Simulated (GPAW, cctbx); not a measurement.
# MgNi3C: what bonding does to one electron reflection, worked out

MgNi3C, Pm-3m (no. 221), a = 3.8330 Å, b = 3.8330 Å, c = 3.8330 Å, α = 90.00°, β = 90.00°, γ = 90.00°.

```csv
atom,mult.,x,y,z
Ni1,3,0,1/2,1/2
Mg1,1,0,0,0
C1,1,1/2,1/2,1/2
```

The structure was built from the perovskite structure type, with a starting volume within about 10 % of a database entry's, and then relaxed; it need not be the stable form.

A DFT run (GPAW, PBE, 550 eV, 6×6×6 k-points, Fermi–Dirac width 0.1 eV, spin-polarised) gives the static X-ray structure factor of 010 as 19.832 e for the conventional cell; superposed free atoms give 19.433 e. **Problem.** Find the Fourier component V of the crystal potential and the two-beam extinction distance at 120 kV in both cases.

### 1. Geometry

The cell volume is Ω = 56.32 Å³ and d(010) = 3.8330 Å, so g = 1/d = 0.2609 Å⁻¹.

### 2. The nuclei

Electrons feel nuclei as well as electrons, so the nuclear charges are summed with the same phases.

Phase sums Σ exp(2πi h·x), turned so that the total is real and positive: Ni +1.000, Mg -1.000, C +1.000. Then F_Z = 28 × (+1.000) + 12 × (-1.000) + 6 × (+1.000) = 22.00 e. The electron term has the same sign for this reflection.

### 3. Mott–Bethe

Poisson's equation, term by term, gives V = (e/4πε₀)(F_Z − F)/(πΩg²), with e/4πε₀ = 14.3996 V Å.

The prefactor is 14.3996 × 3.8330²/(π × 56.32) = 1.19577 V per electron. Free atoms: (22.00 − 19.433) × 1.19577 = 3.070 V. Crystal: (22.00 − 19.832) × 1.19577 = 2.592 V. F changes by +2.05 % and V by -15.5 %: the same 0.40 e is measured against F_Z − F = 2.6 e in place of F = 19.4 e.

### 4. Extinction distance

In the two-beam case ξ = 1/(λU) with U = 2γm₀eV/h², that is ξ = 150.41 V Å²/(γλV).

At 120 kV, λ = 0.03349 Å and γ = 1.2348. Free atoms: ξ = 1185 Å. Crystal: ξ = 1403 Å. The thickness fringes go as sin²(πt/ξ), so the two patterns slip by a quarter of a period when t|1/ξ₁ − 1/ξ₀| = 1/4, at t ≈ 191 nm. Thermal motion, absorption and many-beam coupling, left out here, change a real pattern.

### 5. Answer

V(010) is 2.59 V against 3.07 V, and ξ is 1403 against 1185 Å. Limits: static atoms, two beams.

What the underlying runs cost (MgNi3C), on shared hosts:

| program | run | level | atoms | k-mesh | cutoff | hardware | wall time |
| --- | --- | --- | --- | --- | --- | --- | --- |
| GPAW | relaxation | PBE, spin-polarised | 5 | 5×5×5 | 670 eV | 4 MPI ranks of Arm Neoverse V1 | 48 s |
| GPAW | SCF and density | PBE, spin-polarised | 5 | 6×6×6 | 550 eV | 4 MPI ranks of Arm Neoverse V1 | 26 s |
| cctbx | structure factors | – | – | – | – | 1 thread of Arm Neoverse V1 | 0.27 s |

Each time is that of one step. Some steps read the files of earlier runs, which need not all be listed here.

[Outputs are excerpts: Python notices, other lines and further rows are left out; steps that failed or that the build refused (PBEsol, TPSS) are not shown.]

[Logs are printed without paths, hosts, clocks, repeated set-up lines and the standing remarks that a program may print on its own settings, such as how far it seeks lower states.]
